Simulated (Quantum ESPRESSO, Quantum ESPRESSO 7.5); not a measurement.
# 1T-PdTe2, 1 layer: k-mesh convergence

Which setting serves for 1T-PdTe2, 1 layer? The runs below step through one kind of setting.

Main program and level: Quantum ESPRESSO 7.5; plane-wave DFT, PBE, GBRV ultrasoft pseudopotentials.

### Step 1. The structure

The cell holds 3 atoms: 2 Te and 1 Pd. Cell: a = 4.030 Å, b = 4.030 Å, c = 19.541 Å, α = 90.0°, β = 90.0°, γ = 120.0°. It derives from PdTe2. Vacuum lies along c.

### Step 2. Ground state: 19×19×1 points

The first run is the reference of the series.

Contents of c0.in:

```
&control
  prefix = 'c0'
  outdir = './out'
  pseudo_dir = './pseudo'
  calculation = 'scf'
  tprnfor = .true.
/
&system
  ibrav = 0
  nat = 3
  ntyp = 2
  ecutwfc = 40
  ecutrho = 200
  occupations = 'smearing'
  smearing = 'fd'
  degauss = 0.004
  assume_isolated = 'esm'
  esm_bc = 'bc1'
/
&electrons
  conv_thr = 1e-07
  mixing_beta = 0.4
  electron_maxstep = 120
  mixing_mode = 'local-TF'
/
ATOMIC_SPECIES
  Te  127.6000  te_pbe_v1.uspp.F.UPF
  Pd  106.4200  pd_pbe_v1.4.uspp.F.UPF
CELL_PARAMETERS angstrom
  4.03000000000000 0.00000000000000 0.00000000000000
  -2.01500000000000 3.49008237725129 0.00000000000000
  0.00000000000000 0.00000000000000 19.54099796667897
ATOMIC_POSITIONS crystal
  Te  0.666666666667 0.333333333333 -0.065017098180
  Pd  0.000000000000 0.000000000000 0.000000000000
  Te  0.333333333333 0.666666666667 0.065017098180
K_POINTS automatic
  19 19 1 0 0 0
```

Command:

```
$ OMP_NUM_THREADS=1 mpirun -n 4 pw.x -nk 4 -in c0.in > c0.out
```

What it wrote:

```text
Program PWSCF v.7.5 starts
[citation notice left out]

     Parallel version (MPI & OpenMP), running on       4 processor cores
     Number of MPI processes:                 4
     Threads/MPI process:                     1

     MPI processes distributed on     1 nodes
[...]
Current dimensions of program PWSCF are:
     Max number of different atomic species (ntypx) = 10
     Max number of k-points (npk) =  40000
     Max angular momentum in pseudopotentials (lmaxx) =  4
     Message from routine setup:
     using ibrav=0 with symmetry is DISCOURAGED, use correct ibrav instead

     K-points division:     npool     =       4
     Subspace diagonalization in iterative solution of the eigenvalue problem:
     a serial algorithm will be used

     G-vector sticks info
     --------------------
     sticks:   dense  smooth     PW     G-vecs:    dense   smooth      PW
     Sum         805     649    187                88607    63545   10083

     Using Slab Decomposition

     bravais-lattice index     =            0
     lattice parameter (alat)  =       7.6156  a.u.
     unit-cell volume          =    1854.7444 (a.u.)^3
     number of atoms/cell      =            3
     number of atomic types    =            2
     number of electrons       =        28.00
     number of Kohn-Sham states=           18
     kinetic-energy cutoff     =      40.0000  Ry
     charge density cutoff     =     200.0000  Ry
     scf convergence threshold =      1.0E-07
     mixing beta               =       0.4000
     number of iterations used =            8  local-TF  mixing
     Exchange-correlation=  SLA  PW   PBX  PBC
                           (   1   4   3   4   0   0   0)

     Effective Screening Medium Method
     =================================
     Boundary Conditions: Vacuum-Slab-Vacuum
     total charge in unit cell        =   0.0000
     grid points for fit at edges     =        4

     celldm(1)=   7.615596  celldm(2)=   0.000000  celldm(3)=   0.000000
     celldm(4)=   0.000000  celldm(5)=   0.000000  celldm(6)=   0.000000

     crystal axes: (cart. coord. in units of alat)
               a(1) = (   1.000000   0.000000   0.000000 )
               a(2) = (  -0.500000   0.866025   0.000000 )
               a(3) = (   0.000000   0.000000   4.848883 )

     reciprocal axes: (cart. coord. in units 2 pi/alat)
               b(1) = (  1.000000  0.577350 -0.000000 )
               b(2) = (  0.000000  1.154701  0.000000 )
               b(3) = (  0.000000 -0.000000  0.206233 )

     PseudoPot. # 1 for Te read from file:
     ./pseudo/te_pbe_v1.uspp.F.UPF
     Pseudo is Ultrasoft + core correction, Zval =  6.0
     Generated by new atomic code, or converted to UPF format
     Using radial grid of  891 points,  5 beta functions with:
                l(1) =   0
                l(2) =   0
                l(3) =   1
                l(4) =   1
                l(5) =   2
     Q(r) pseudized with  6 coefficients,  rinner =    1.800   1.800   1.800
                                                       1.800   1.800

     PseudoPot. # 2 for Pd read from file:
     ./pseudo/pd_pbe_v1.4.uspp.F.UPF
     Pseudo is Ultrasoft + core correction, Zval = 16.0
     Generated by new atomic code, or converted to UPF format
     Using radial grid of  887 points,  6 beta functions with:
                l(1) =   0
                l(2) =   0
                l(3) =   1
                l(4) =   1
                l(5) =   2
                l(6) =   2
     Q(r) pseudized with  8 coefficients,  rinner =    1.130   1.130   1.130
                                                       1.130   1.130

     atomic species   valence    mass     pseudopotential
     Te                6.00   127.60000     Te( 1.00)
     Pd               16.00   106.42000     Pd( 1.00)

     12 Sym. Ops., with inversion, found

   Cartesian axes

     site n.     atom                  positions (alat units)
         1        Te     tau(   1) = (   0.5000000   0.2886751  -0.3152603  )
         2        Pd     tau(   2) = (   0.0000000   0.0000000   0.0000000  )
         3        Te     tau(   3) = (  -0.0000000   0.5773503   0.3152603  )

     number of k points=    40  Fermi-Dirac smearing, width (Ry)=  0.0040
                       cart. coord. in units 2pi/alat
        k(    1) = (   0.0000000   0.0000000   0.0000000), wk =   0.0055402
        k(    2) = (   0.0000000   0.0607737   0.0000000), wk =   0.0332410
        k(    3) = (   0.0000000   0.1215474   0.0000000), wk =   0.0332410
        k(    4) = (   0.0000000   0.1823211   0.0000000), wk =   0.0332410
        k(    5) = (   0.0000000   0.2430949   0.0000000), wk =   0.0332410
        k(    6) = (   0.0000000   0.3038686   0.0000000), wk =   0.0332410
        k(    7) = (   0.0000000   0.3646423   0.0000000), wk =   0.0332410
        k(    8) = (   0.0000000   0.4254160   0.0000000), wk =   0.0332410
        k(    9) = (   0.0000000   0.4861897   0.0000000), wk =   0.0332410
        k(   10) = (   0.0000000   0.5469634   0.0000000), wk =   0.0332410
[...]
k(   40) = (   0.3157895   0.5469634   0.0000000), wk =   0.0332410

     Dense  grid:    88607 G-vectors     FFT dimensions: (  36,  36, 180)

     Smooth grid:    63545 G-vectors     FFT dimensions: (  32,  32, 150)

     Estimated max dynamical RAM per process >     151.81 MB

     Estimated total dynamical RAM >     542.34 MB

     Initial potential from superposition of free atoms

     starting charge      27.4996, renormalised to      28.0000

     negative rho (up, down):  8.200E-02 0.000E+00
     Starting wfcs are   20 randomized atomic wfcs

     total cpu time spent up to now is        2.4 secs

     per-process dynamical memory:    78.8 Mb

     Self-consistent Calculation

     iteration #  1     ecut=    40.00 Ry     beta= 0.40
     Davidson diagonalization with overlap
     ethr =  1.00E-02,  avg # of iterations =  7.7

     negative rho (up, down):  8.012E-02 0.000E+00

     total cpu time spent up to now is        7.4 secs

     total energy              =    -251.62476943 Ry
     estimated scf accuracy    <       2.34021327 Ry

     iteration #  2     ecut=    40.00 Ry     beta= 0.40
[...]
negative rho (up, down):  8.455E-02 0.000E+00

[...]
total energy              =    -251.58907913 Ry
     estimated scf accuracy    <       0.48323408 Ry

     iteration #  3     ecut=    40.00 Ry     beta= 0.40
[...]
negative rho (up, down):  8.889E-02 0.000E+00

[...]
iteration #  5     ecut=    40.00 Ry     beta= 0.40
[...]
c_bands:  2 eigenvalues not converged
     c_bands:  1 eigenvalues not converged
     c_bands:  2 eigenvalues not converged
     c_bands:  2 eigenvalues not converged
     c_bands:  2 eigenvalues not converged
     c_bands:  1 eigenvalues not converged
[...]
negative rho (up, down):  9.378E-02 0.000E+00

[...]
total energy              =    -251.73322344 Ry
     estimated scf accuracy    <       0.01265596 Ry

     iteration #  6     ecut=    40.00 Ry     beta= 0.40
[...]
c_bands:  1 eigenvalues not converged
     c_bands:  1 eigenvalues not converged
[...]
negative rho (up, down):  9.146E-02 0.000E+00

[...]
total energy              =    -251.73355942 Ry
     estimated scf accuracy    <       0.00311359 Ry

     iteration #  7     ecut=    40.00 Ry     beta= 0.40
[...]
c_bands:  1 eigenvalues not converged
     c_bands:  1 eigenvalues not converged
[...]
negative rho (up, down):  8.935E-02 0.000E+00

[...]
total energy              =    -251.73305715 Ry
     estimated scf accuracy    <       0.00301536 Ry

     iteration #  8     ecut=    40.00 Ry     beta= 0.40
[...]
negative rho (up, down):  8.834E-02 0.000E+00

[...]
total energy              =    -251.73370071 Ry
     estimated scf accuracy    <       0.00021147 Ry

     iteration #  9     ecut=    40.00 Ry     beta= 0.40
[...]
c_bands:  1 eigenvalues not converged
     c_bands:  1 eigenvalues not converged
     c_bands:  2 eigenvalues not converged
     c_bands:  1 eigenvalues not converged
     c_bands:  2 eigenvalues not converged
     c_bands:  1 eigenvalues not converged
[...]
negative rho (up, down):  8.836E-02 0.000E+00

[...]
total energy              =    -251.73412543 Ry
     estimated scf accuracy    <       0.00003198 Ry

     iteration # 10     ecut=    40.00 Ry     beta= 0.40
[...]
c_bands:  1 eigenvalues not converged
[...]
negative rho (up, down):  8.647E-02 0.000E+00

[...]
total energy              =    -251.73423999 Ry
     estimated scf accuracy    <       0.00003132 Ry

     iteration # 11     ecut=    40.00 Ry     beta= 0.40
[...]
c_bands:  1 eigenvalues not converged
     c_bands:  1 eigenvalues not converged
     c_bands:  1 eigenvalues not converged
     c_bands:  1 eigenvalues not converged
[...]
negative rho (up, down):  8.576E-02 0.000E+00

[...]
total energy              =    -251.73430606 Ry
     estimated scf accuracy    <       0.00000458 Ry

     iteration # 12     ecut=    40.00 Ry     beta= 0.40
[...]
c_bands:  2 eigenvalues not converged
     c_bands:  1 eigenvalues not converged
     c_bands:  1 eigenvalues not converged
[...]
negative rho (up, down):  8.609E-02 0.000E+00

[...]
total energy              =    -251.73428227 Ry
     estimated scf accuracy    <       0.00001992 Ry

     iteration # 13     ecut=    40.00 Ry     beta= 0.40
[...]
negative rho (up, down):  8.547E-02 0.000E+00

[...]
total energy              =    -251.73434277 Ry
     estimated scf accuracy    <       0.00000658 Ry

     iteration # 14     ecut=    40.00 Ry     beta= 0.40
[...]
negative rho (up, down):  8.545E-02 0.000E+00

[...]
total energy              =    -251.73434469 Ry
     estimated scf accuracy    <       0.00000307 Ry

     iteration # 15     ecut=    40.00 Ry     beta= 0.40
[...]
negative rho (up, down):  8.544E-02 0.000E+00

[...]
total energy              =    -251.73434808 Ry
     estimated scf accuracy    <       0.00000209 Ry

     iteration # 16     ecut=    40.00 Ry     beta= 0.40
[...]
negative rho (up, down):  8.538E-02 0.000E+00

[...]
total energy              =    -251.73435365 Ry
     estimated scf accuracy    <       0.00000772 Ry

     iteration # 17     ecut=    40.00 Ry     beta= 0.40
[...]
negative rho (up, down):  8.548E-02 0.000E+00

[...]
total energy              =    -251.73434162 Ry
     estimated scf accuracy    <       0.00001105 Ry

     iteration # 18     ecut=    40.00 Ry     beta= 0.40
[...]
negative rho (up, down):  8.541E-02 0.000E+00

[...]
total energy              =    -251.73435200 Ry
     estimated scf accuracy    <       0.00000223 Ry

     iteration # 19     ecut=    40.00 Ry     beta= 0.40
[...]
negative rho (up, down):  8.541E-02 0.000E+00

[...]
End of self-consistent calculation

          k = 0.0000 0.0000 0.0000 (  7977 PWs)   bands (ev):

   -55.9099 -55.9099 -55.7504 -17.6919 -15.4573 -10.0288 -10.0288  -9.6615
    -8.3036  -8.3036  -6.4775  -5.2104  -4.7767  -4.7767  -2.9468  -2.9468
    -0.8515  -0.7688

          k = 0.0000 0.0608 0.0000 (  7979 PWs)   bands (ev):

   -55.9100 -55.9100 -55.7504 -17.6640 -15.4589 -10.0325 -10.0132  -9.6391
    -8.3216  -8.3149  -6.5119  -5.1695  -4.9223  -4.8279  -3.1178  -2.9660
    -0.7297  -0.7091

          k = 0.0000 0.1215 0.0000 (  7957 PWs)   bands (ev):

   -55.9104 -55.9100 -55.7503 -17.5813 -15.4641 -10.0402  -9.9675  -9.5736
    -8.3780  -8.3455  -6.6233  -5.3264  -4.9975  -4.9806  -3.5219  -3.0059
    -0.5774  -0.4972

          k = 0.0000 0.1823 0.0000 (  7935 PWs)   bands (ev):

   -55.9109 -55.9102 -55.7502 -17.4469 -15.4749 -10.0438  -9.8955  -9.4715
    -8.4807  -8.3863  -6.8257  -5.7417  -5.2261  -4.8016  -4.0092  -3.0360
    -0.4072  -0.2931

          k = 0.0000 0.2431 0.0000 (  7927 PWs)   bands (ev):

   -55.9116 -55.9103 -55.7501 -17.2662 -15.4938 -10.0380  -9.8043  -9.3500
    -8.6358  -8.4233  -7.0903  -6.1222  -5.5415  -4.6744  -4.3818  -3.0422
    -0.3357  -0.0810

          k = 0.0000 0.3039 0.0000 (  7919 PWs)   bands (ev):

   -55.9123 -55.9105 -55.7500 -17.0477 -15.5244 -10.0348  -9.7053  -9.2645
    -8.7891  -8.4388  -7.3275  -6.4791  -5.8968  -5.0353  -4.2030  -3.0286
    -0.5278   0.1116

[...]
the Fermi energy is    -4.4751 ev

!    total energy              =    -251.73435213 Ry
     estimated scf accuracy    <       0.00000007 Ry
     smearing contrib. (-TS)   =      -0.00021825 Ry
     internal energy E=F+TS    =    -251.73413389 Ry

     The total energy is F=E-TS. E is the sum of the following terms:
     one-electron contribution =     323.37647556 Ry
     hartree contribution      =    -161.52299654 Ry
     xc contribution           =     -60.28154645 Ry
     ewald contribution        =    -353.30606645 Ry

     convergence has been achieved in  19 iterations

     negative rho (up, down):  8.541E-02 0.000E+00

     Forces acting on atoms (cartesian axes, Ry/au):

     atom    1 type  1   force =     0.00000000   -0.00000000   -0.04648318
     atom    2 type  2   force =     0.00000000    0.00000000    0.00000000
     atom    3 type  1   force =     0.00000000   -0.00000000    0.04648318

     Total force =     0.065737     Total SCF correction =     0.000359

[...]
=------------------------------------------------------------------------------=
   JOB DONE.
=------------------------------------------------------------------------------=
[...]
```

The job ended after 2 min (4 MPI ranks of Arm Neoverse N1, shared host; peak memory 0.81 GiB).

This step gave:

| Quantity | Value |
| --- | --- |
| free energy | -3425.0203 eV |
| energy at zero smearing | -3425.0189 eV |
| Fermi energy | -4.475 eV |
| valence top, on the run's zero | -4.647 eV |
| conduction bottom, on the run's zero | -4.382 eV |
| gap by band count | 0.2651 eV |
| vacuum line at the lower end of the cell, over the valence top | 4.647 eV |
| vacuum line at the upper end of the cell, over the valence top | 4.647 eV |

Electrostatic potential energy of an electron; zero at the highest filled level of the SCF mesh. Table of potential energy, planar mean by z:

```tsv
z (Å)	potential energy, planar mean (eV)
-9.5	4.65
-9.0	4.65
-8.5	4.65
-8.0	4.65
-7.5	4.65
-7.0	4.65
-6.5	4.65
-6.0	4.65
-5.5	4.65
-5.0	4.64
-4.5	4.64
-4.0	4.61
-3.5	4.52
-3.0	4.17
-2.5	2.87
-2.0	3.18
-1.5	15.1
-1.0	12.8
-0.5	-3.35
0.0	-6.42
0.5	-3.35
1.0	12.8
1.5	15.1
2.0	3.18
2.5	2.87
3.0	4.17
3.5	4.52
4.0	4.61
4.5	4.64
5.0	4.64
5.5	4.65
6.0	4.65
6.5	4.65
7.0	4.65
7.5	4.65
8.0	4.65
8.5	4.65
9.0	4.65
9.5	4.65
```

The program's own clock; routines nest. Time by routine:

```tsv
routine	wall time (s)	calls
PWSCF	120.8	1
electrons	117.7	1
c_bands	86	19
cegterg	72.5	190
h_psi	55.06	1721
fftw	48.22	28644
vloc_psi	47.83	1721
mix_rho	14.46	19
sum_band	11.46	19
ffts	8.95	2253
calbec	4.45	1951
add_vuspsi	3.59	1721
s_psi	3.48	1721
h_psi:calbec	3.46	1721
```

The vacuum levels are read from the outermost 0.7 Å of the cell on either side.

The run needed 19 iterations to bring the estimated error under 1e-07 Ry; the largest force on any atom, held or free, is 1.20 eV/Å.

Inside the slab this potential holds the local part of the pseudopotentials, which can be repulsive at the nuclei; only its value in the vacuum has a meaning of its own.

### Step 3. Ground state: 13×13×1 points

c1.in is the input of step 2 with these lines changed:

```diff
@@ -1,3 +1,3 @@
 &control
-  prefix = 'c0'
+  prefix = 'c1'
   outdir = './out'
@@ -37,2 +37,2 @@
 K_POINTS automatic
-  19 19 1 0 0 0
+  13 13 1 0 0 0
```

Command:

```
$ OMP_NUM_THREADS=1 mpirun -n 4 pw.x -nk 4 -in c1.in > c1.out
```

What it wrote:

```text
[banner, memory and clock lines left out]
Program PWSCF v.7.5 starts
[...]
Message from routine setup:
[...]
number of electrons       =        28.00
     number of Kohn-Sham states=           18
     kinetic-energy cutoff     =      40.0000  Ry
     charge density cutoff     =     200.0000  Ry
[...]
number of k points=    21  Fermi-Dirac smearing, width (Ry)=  0.0040
[...]
Dense  grid:    88607 G-vectors     FFT dimensions: (  36,  36, 180)
[...]
negative rho (up, down):  8.200E-02 0.000E+00
     Starting wfcs are   20 randomized atomic wfcs
[...]
negative rho (up, down):  8.009E-02 0.000E+00
[...]
estimated scf accuracy    <       2.33914259 Ry
[...]
negative rho (up, down):  8.454E-02 0.000E+00
[...]
estimated scf accuracy    <       0.48431643 Ry
[...]
negative rho (up, down):  8.878E-02 0.000E+00
[...]
estimated scf accuracy    <       0.00806970 Ry
[...]
negative rho (up, down):  8.958E-02 0.000E+00
[...]
estimated scf accuracy    <       0.02347577 Ry
[...]
negative rho (up, down):  9.299E-02 0.000E+00
[...]
estimated scf accuracy    <       0.01252808 Ry
[...]
negative rho (up, down):  9.045E-02 0.000E+00
[...]
estimated scf accuracy    <       0.00290668 Ry
[...]
negative rho (up, down):  8.870E-02 0.000E+00
[...]
estimated scf accuracy    <       0.00304147 Ry
[...]
negative rho (up, down):  8.776E-02 0.000E+00
[...]
estimated scf accuracy    <       0.00032096 Ry
[...]
negative rho (up, down):  8.779E-02 0.000E+00
[...]
estimated scf accuracy    <       0.00003771 Ry
[...]
negative rho (up, down):  8.653E-02 0.000E+00
[...]
estimated scf accuracy    <       0.00005366 Ry
[...]
negative rho (up, down):  8.577E-02 0.000E+00
[...]
estimated scf accuracy    <       0.00000670 Ry
[...]
negative rho (up, down):  8.603E-02 0.000E+00
[...]
estimated scf accuracy    <       0.00001379 Ry
[...]
negative rho (up, down):  8.542E-02 0.000E+00
[...]
estimated scf accuracy    <       0.00000569 Ry
[...]
negative rho (up, down):  8.542E-02 0.000E+00
[...]
estimated scf accuracy    <       0.00000733 Ry
[...]
negative rho (up, down):  8.540E-02 0.000E+00
[...]
estimated scf accuracy    <       0.00000350 Ry
[...]
negative rho (up, down):  8.540E-02 0.000E+00
[...]
estimated scf accuracy    <       0.00000094 Ry
[...]
negative rho (up, down):  8.545E-02 0.000E+00
[...]
estimated scf accuracy    <       0.00000044 Ry
[...]
negative rho (up, down):  8.541E-02 0.000E+00
[...]
the Fermi energy is    -4.4701 ev
!    total energy              =    -251.73439800 Ry
     estimated scf accuracy    <       0.00000008 Ry
     smearing contrib. (-TS)   =      -0.00022617 Ry
     internal energy E=F+TS    =    -251.73417183 Ry
[...]
one-electron contribution =     323.36882967 Ry
     hartree contribution      =    -161.51557888 Ry
     xc contribution           =     -60.28135617 Ry
     ewald contribution        =    -353.30606645 Ry
     convergence has been achieved in  18 iterations
     negative rho (up, down):  8.541E-02 0.000E+00
[...]
Total force =     0.065340     Total SCF correction =     0.000329
[...]
```

It took 79 s on 4 MPI ranks; peak memory 0.77 GiB.

This step gave:

| Property | Result |
| --- | --- |
| free energy | -3425.0210 eV |
| energy at zero smearing | -3425.0194 eV |
| Fermi energy | -4.470 eV |
| valence top, on the run's zero | -4.642 eV |
| conduction bottom, on the run's zero | -4.344 eV |
| gap by band count | 0.2980 eV |
| vacuum line at the lower end of the cell, over the valence top | 4.642 eV |
| vacuum line at the upper end of the cell, over the valence top | 4.642 eV |

The program's own clock; routines nest. Time by routine:

```tsv
routine	wall time (s)	calls
PWSCF	78.65	1
electrons	76.14	1
c_bands	47.54	18
cegterg	42.68	108
h_psi	32.66	1031
fftw	28.99	16316
vloc_psi	28.49	1031
mix_rho	14.9	18
ffts	9.64	2128
sum_band	8.23	18
newd	3.13	19
calbec	2.56	1163
v_of_rho	2.41	19
add_vuspsi	2.08	1031
```

Counted from each run's own zero (the valence top), the vacuum level differs from the first run's by -5 meV.

[end of part 1 of 2]

[Logs are printed without paths, hosts, clocks, repeated set-up lines and the standing remarks that a program may print on its own settings, such as how far it seeks lower states.]

[Hosts, paths, dates, database ids (printed as entryN), source tags and the programs' standing remarks are cut or masked in the printed files.]

[Maps of the electrostatic potential energy from the unnamed code leave out the sawtooth potential of an applied field or a dipole correction, so their vacuum need not be flat; planar profiles and work functions include it.]
